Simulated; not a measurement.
# Carriers in SiGe3 (alloy, x = 0.75, one random ordering in a cell of 16 atoms, cell built by hand)

Aim: where do the bands of SiGe3 (alloy, x = 0.75, one random ordering in a cell of 16 atoms, cell built by hand) have their extrema, how heavy are electrons and holes, and what Seebeck coefficient follows?

Method: DFT r2SCAN, scalar-relativistic, plane waves, PAW; PAW set soft_1.

The structure was built from a prototype and need not be the compound's stable phase.

**1. The starting structure**

It takes space group C2 (No. 5, monoclinic). The conventional cell has a = 13.720 Å, b = 7.921 Å, c = 7.921 Å, α = 90.00°, β = 125.26°, γ = 90.00°. Nearest to Ge lie 3 Ge at 2.43 Å and 1 Si at 2.43 Å. Si has 1 Si at 2.43 Å and 3 Ge at 2.43 Å nearest. Si has 4 Ge at 2.43 Å nearest. Ge has 2 Ge at 2.43 Å and 2 Si at 2.43 Å nearest. Nearest to Ge lie 4 Ge at 2.43 Å. Nearest to Ge lie 2 Ge at 2.43 Å and 2 Si at 2.43 Å. Farther neighbours are not listed.

**2. A first look on a coarse mesh**

A cheap first run: it tells metal from semiconductor and sets the mesh and the occupations of what follows.

The input, input.yaml:

```yaml
crystal:
  lattice:
    - [6.860102, -3.960682, 0.0]
    - [6.860102, 3.960682, 0.0]
    - [-4.573401, 0.0, 6.467766]
  atoms:
    - { symbol: Ge, position: [0.375, 0.0, 0.8125] }
    - { symbol: Si, position: [0.875, 0.0, 0.3125] }
    - { symbol: Si, position: [0.375, 0.0, 0.3125] }
    - { symbol: Ge, position: [0.875, 0.0, 0.8125] }
    - { symbol: Ge, position: [0.375, 0.5, 0.3125] }
    - { symbol: Ge, position: [0.875, 0.5, 0.8125] }
    - { symbol: Ge, position: [0.375, 0.5, 0.8125] }
    - { symbol: Ge, position: [0.875, 0.5, 0.3125] }
    - { symbol: Ge, position: [0.5, 0.125, 0.1875] }
    - { symbol: Si, position: [0.0, 0.125, 0.6875] }
    - { symbol: Ge, position: [0.5, 0.125, 0.6875] }
    - { symbol: Ge, position: [0.0, 0.125, 0.1875] }
    - { symbol: Ge, position: [0.5, 0.625, 0.6875] }
    - { symbol: Ge, position: [0.0, 0.625, 0.1875] }
    - { symbol: Ge, position: [0.5, 0.625, 0.1875] }
    - { symbol: Si, position: [0.0, 0.625, 0.6875] }
kpoints:
  mp_grid: { grid: [4, 4, 4] }
hamiltonian:
  xc: r2scan
  pseudopotentials: { kind: paw, paw: { folder: soft_1 } }
scf:
  occupations: { method: gaussian, width: 0.1 }
output:
  forces: true
  stress: true
  eigenvalues: true
```

Launch:

```console
$ dft run input.yaml --threads 4 --pin off --max-ram 10240MiB --backend cpu --events-out ev --progress --plain --runs-dir out
```

Numbers of over 12 decimals in the logs are rounded to 6 here.

Output:

```text
Engine: dft, x86_64-unknown-linux-gnu
Pseudopotentials: kind: paw
Pseudopotential: Ge, paw, valence charge 14, recommended cutoff 500 eV (meta_gga), soft_1/Ge.paw
Pseudopotential: Si, paw, valence charge 4, recommended cutoff 500 eV (meta_gga), soft_1/Si.paw
Functional definition: r2SCAN
  parameter k0 = 0.174
  parameter k1 = 0.065
  parameter a1 = 4.9479
  exchange = r2scan_x(k0 = k0, k1 = k1, a1 = a1)
  correlation = r2scan_c
Crystal: 16 atoms, lattice volume = 351.467 Å³
Basis set: ecut = 500 eV, 8873 PW (Γ), exchange–correlation on 240×240×240 points (64 copies of the dense FFT grid, shifted against one another)
Bands: 111, of which v1, the nominal top of the filled ones, is band 92 counted from 1 (91 counted from 0)
Symmetry: 2 space group operations
Space group: C2 (ITA 5), of the structure as read, at distance tolerance 7.1e-5 Å
k-points: 24 of 64 (time reversal used)
Non-local potential: Ge, projectors of the file, l = 0: 2, l = 1: 2, l = 2: 3, l = 3: 1
Non-local potential: Si, projectors of the file, l = 0: 2, l = 1: 2, l = 2: 1
PAW form: soft (Blöchl's): semilocal exchange-correlation on the pseudo side does not see the compensation charge
PAW frozen core: Ge, regenerated for the run's functional (the file was generated under x = pbe(κ = 0.804, μ = 0.219515), c = pbe(β = 0.066725))
PAW frozen core: Si, regenerated for the run's functional (the file was generated under x = pbe(κ = 0.804, μ = 0.219515), c = pbe(β = 0.066725))
PAW one-centre angular grid: Ge, 590 points (default); XC on 160 Gauss nodes
PAW one-centre angular grid: Si, 302 points (default); XC on 160 Gauss nodes
Initial density: superposition of atomic densities (chi_scale 0.1, normalization cell, long waves kept (reshape's long-wave potential 0.02 eV rms))
Initial wavefunctions: pseudopotential atomic-orbital guess
Functional: x = r2scan, c = r2scan; τ floored in thin density (d = 2e-4 eV/Å³)
iter 1 solved again at ethr=2.38e-3 eV; its pass at ethr=3.10e-3 eV (dr2=4.37e0 eV) is discarded
SCF iter   1: F=—  HF=-54190.468186 eV  |F-HF|=—  |Δ(HF+E_count)|=         —  Δρ=4.00e-2  dr2=4.38e0  dr2_τ=5.16e-2  ethr=2.38e-3  ⟨swp⟩=1.3  Hψ=13547  notcnv=0
preconditioner: auto → Resta (q_TF=auto, 2.449 Å⁻¹)  ε∞=2.5  [insulator: Δε(μ)=0.526 eV  Ē_g=21.618 eV  σ=0.100 eV  W_gap=1.00  n_scr=88 (ndim 8)  ℏωp=26.9 eV  f_vac=0.000  D(μ)=0.00/eV (n_scr^D=0)  ε∞_Penn≈2.5]
SCF iter   2: F=—  HF=-54190.746501 eV  |F-HF|=—  |Δ(HF+E_count)|=   2.78e-1  Δρ=2.38e-2  dr2=1.58e0  dr2_τ=6.35e-3  ethr=2.38e-3  ⟨swp⟩=2.5  Hψ=3144  notcnv=0
SCF iter   3: F=—  HF=-54190.988537 eV  |F-HF|=—  |Δ(HF+E_count)|=   2.42e-1  Δρ=1.98e-3  dr2=1.81e-2  dr2_τ=3.62e-4  ethr=8.61e-4  ⟨swp⟩=4.0  Hψ=4113  notcnv=0
SCF iter   4: F=—  HF=-54190.982030 eV  |F-HF|=—  |Δ(HF+E_count)|=   6.51e-3  Δρ=1.07e-3  dr2=3.26e-3  dr2_τ=3.48e-5  ethr=9.85e-6  ⟨swp⟩=2.0  Hψ=4923  notcnv=0
SCF iter   5: F=—  HF=-54190.984295 eV  |F-HF|=—  |Δ(HF+E_count)|=   2.26e-3  Δρ=3.27e-4  dr2=4.74e-4  dr2_τ=8.39e-6  ethr=1.77e-6  ⟨swp⟩=2.0  Hψ=4838  notcnv=0
SCF iter   6: F=—  HF=-54190.984401 eV  |F-HF|=—  |Δ(HF+E_count)|=   1.06e-4  Δρ=6.62e-5  dr2=3.24e-5  dr2_τ=5.57e-7  ethr=2.58e-7  ⟨swp⟩=2.0  Hψ=4838  notcnv=0
SCF iter   7: F=—  HF=-54190.984532 eV  |F-HF|=—  |Δ(HF+E_count)|=   1.31e-4  Δρ=2.37e-5  dr2=1.46e-6  dr2_τ=2.54e-8  ethr=1.76e-8  ⟨swp⟩=2.0  Hψ=4838  notcnv=0
SCF iter   8: F=—  HF=-54190.984534 eV  |F-HF|=—  |Δ(HF+E_count)|=   1.57e-6  Δρ=8.07e-6  dr2=2.24e-7  dr2_τ=2.93e-9  ethr=7.94e-10  ⟨swp⟩=2.0  Hψ=4838  notcnv=0
SCF iter   9: F=-54190.984534 eV  HF=-54190.984534 eV  |F-HF|=1.24e-8  |Δ(HF+E_count)|=   1.63e-7  Δρ=2.18e-6  dr2=1.21e-8  dr2_τ=3.12e-10  ethr=5.43e-11  ⟨swp⟩=8.1  Hψ=10933  notcnv=0
SCF 1 converged in 9 iterations: F = -54190.984534 eV  dr2 = 1.21e-8
  greatest PAW one-centre occupation: 0.998 electrons in one spin orbital (limit 2), on the Ge atom at site 12 (counted from 0), in its partial waves of l = 2
SCF converged after 9 iterations
Free energy (F): -54190.984534 eV
Harris-Foulkes:  -54190.984534 eV  (|F-HF|=1.24e-8)
Internal energy: -54190.984533 eV  (E = F + TS)
E sigma→0 (E₀):  -54190.984534 eV
Entropy (-TS):   -0.000000 eV (-0.000 meV/atom)
Fermi energy:    8.165888 eV
--- Per-component energies (eV) ---
  E_band       = -1938.765443
  E_kinetic    = 1272.839427
  E_local      = -29125.816999  (includes V_loc(G=0)·N_el)
  E_nonlocal   = 2710.758308
  E_hartree    = 13911.667679
  E_xc         = -1001.352503
  E_vxc        = -1023.200535  (∫ρ·V_xc dr)
  E_paw        = -26392.286183  (= ΣΔE_a)
  E_vpaw       = -3647.406071  (= ΣTr[D̂ρ^β])
  E_aug_tail   = 0.000004  (compensation charges beyond the density's cutoff)
  E_vtau       = 50.718559  (kinetic-family band-sum trace: ∫τ·v_τ [+ j·A + Jᵃ·Aᵃ] dr)
  E_ewald      = -15553.459406
  E_core_change = -13.334860  (= ΣΔE_core)
  E_smearing   = -0.000000  (= −TS)
  E_closure    = -0.000000  (closes the sum)
  Σ components = -54190.984534   (vs F -54190.984534, Δ=0.00e0)
--- Forces (eV/Å), atoms counted from 1 ---
  atom   1  Ge    -0.20580961     0.33810780    -0.15762481
  atom   2  Si    -0.00496559    -0.00842182     0.38912353
  atom   3  Si    -0.00455703    -0.00888451     0.00613077
  atom   4  Ge     0.19427806    -0.36026395    -0.30156093
  atom   5  Ge     0.00571010     0.00901621     0.01437501
  atom   6  Ge     0.20974854    -0.33865654    -0.29397306
  atom   7  Ge    -0.19643464     0.35950561    -0.15011213
  atom   8  Ge     0.00546124     0.00959716     0.44345873
  atom   9  Ge    -0.20974854    -0.33865654     0.29397306
  atom  10  Si     0.00496559    -0.00842182    -0.38912353
  atom  11  Ge    -0.00546124     0.00959716    -0.44345873
  atom  12  Ge    -0.19427806    -0.36026395     0.30156093
  atom  13  Ge    -0.00571010     0.00901621    -0.01437501
  atom  14  Ge     0.20580961     0.33810780     0.15762481
  atom  15  Ge     0.19643464     0.35950561     0.15011213
  atom  16  Si     0.00455703    -0.00888451    -0.00613077
  max |Σ_I F_I| component: 1.03e-7 eV/Å
--- Stress (GPa, compression-positive) ---
        0.269767       0.000000      -0.000044
        0.000000       0.265968       0.000000
       -0.000044       0.000000       0.304691
  P = ⅓ Tr σ = 0.2801 GPa (2.801 kbar)
--- Band table (eV; the first three rows and the last of 24) ---
  k-point 0: bands = [... 88 lower, 6.4586, 7.8514, 7.8543, 7.8595, 8.4597, 8.5067, 8.6564, 8.6565, ... 15 higher]
  k-point 1: bands = [... 88 lower, 6.5551, 6.5568, 7.5158, 7.5178, 8.7863, 8.9297, 8.9820, 9.0547, ... 15 higher]
  k-point 2: bands = [... 88 lower, 6.9202, 6.9219, 6.9865, 6.9871, 9.1375, 9.2033, 9.4597, 9.4786, ... 15 higher]
  k-point 23: bands = [... 88 lower, 6.9521, 6.9522, 6.9547, 6.9549, 9.1651, 9.1731, 9.4543, 9.4656, ... 15 higher]
```

Run time: 1.8 min. Hardware: 4 threads of Intel Xeon at 2.50GHz (Skylake/Cascade Lake), shared host; peak memory 2.2 GiB; 4.8 min of CPU time.

Numbers from this step:

* free energy: -54190.9845 eV
* pressure: 0.2801 GPa
* energy per atom: -3386.9365 eV
* volume per atom: 21.97 Å³/atom
* VBM k: 0, 0, 0
* CBM k: 0, 0, 0
* gap on the ground-state mesh: 0.6003 eV
* direct gap on the ground-state mesh: 0.6003 eV

Force by atom:

```tsv
atom	x (eV/Å)	y (eV/Å)	z (eV/Å)	size
Ge1	-0.206	0.338	-0.158	0.426
Si2	-0.005	-0.008	0.389	0.389
Si3	-0.005	-0.009	0.006	0.012
Ge4	0.194	-0.360	-0.302	0.508
Ge5	0.006	0.009	0.014	0.018
Ge6	0.210	-0.339	-0.294	0.495
Ge7	-0.196	0.360	-0.150	0.436
Ge8	0.005	0.010	0.443	0.444
Ge9	-0.210	-0.339	0.294	0.495
Si10	0.005	-0.008	-0.389	0.389
Ge11	-0.005	0.010	-0.443	0.444
Ge12	-0.194	-0.360	0.302	0.508
Ge13	-0.006	0.009	-0.014	0.018
Ge14	0.206	0.338	0.158	0.426
Ge15	0.196	0.360	0.150	0.436
Si16	0.005	-0.009	-0.006	0.012
```

The cell starts near rest (0.3 GPa), and the mesh shows a gap of 0.60 eV.

[end of part 1 of 4]

[Launcher and loader lines and one remark on files are left out of these logs.]

[Logs are printed without paths, hosts, clocks, repeated set-up lines and the standing remarks that a program may print on its own settings, such as how far it seeks lower states.]

[Hosts, paths, dates, database ids (printed as entryN), source tags and the programs' standing remarks are cut or masked in the printed files.]
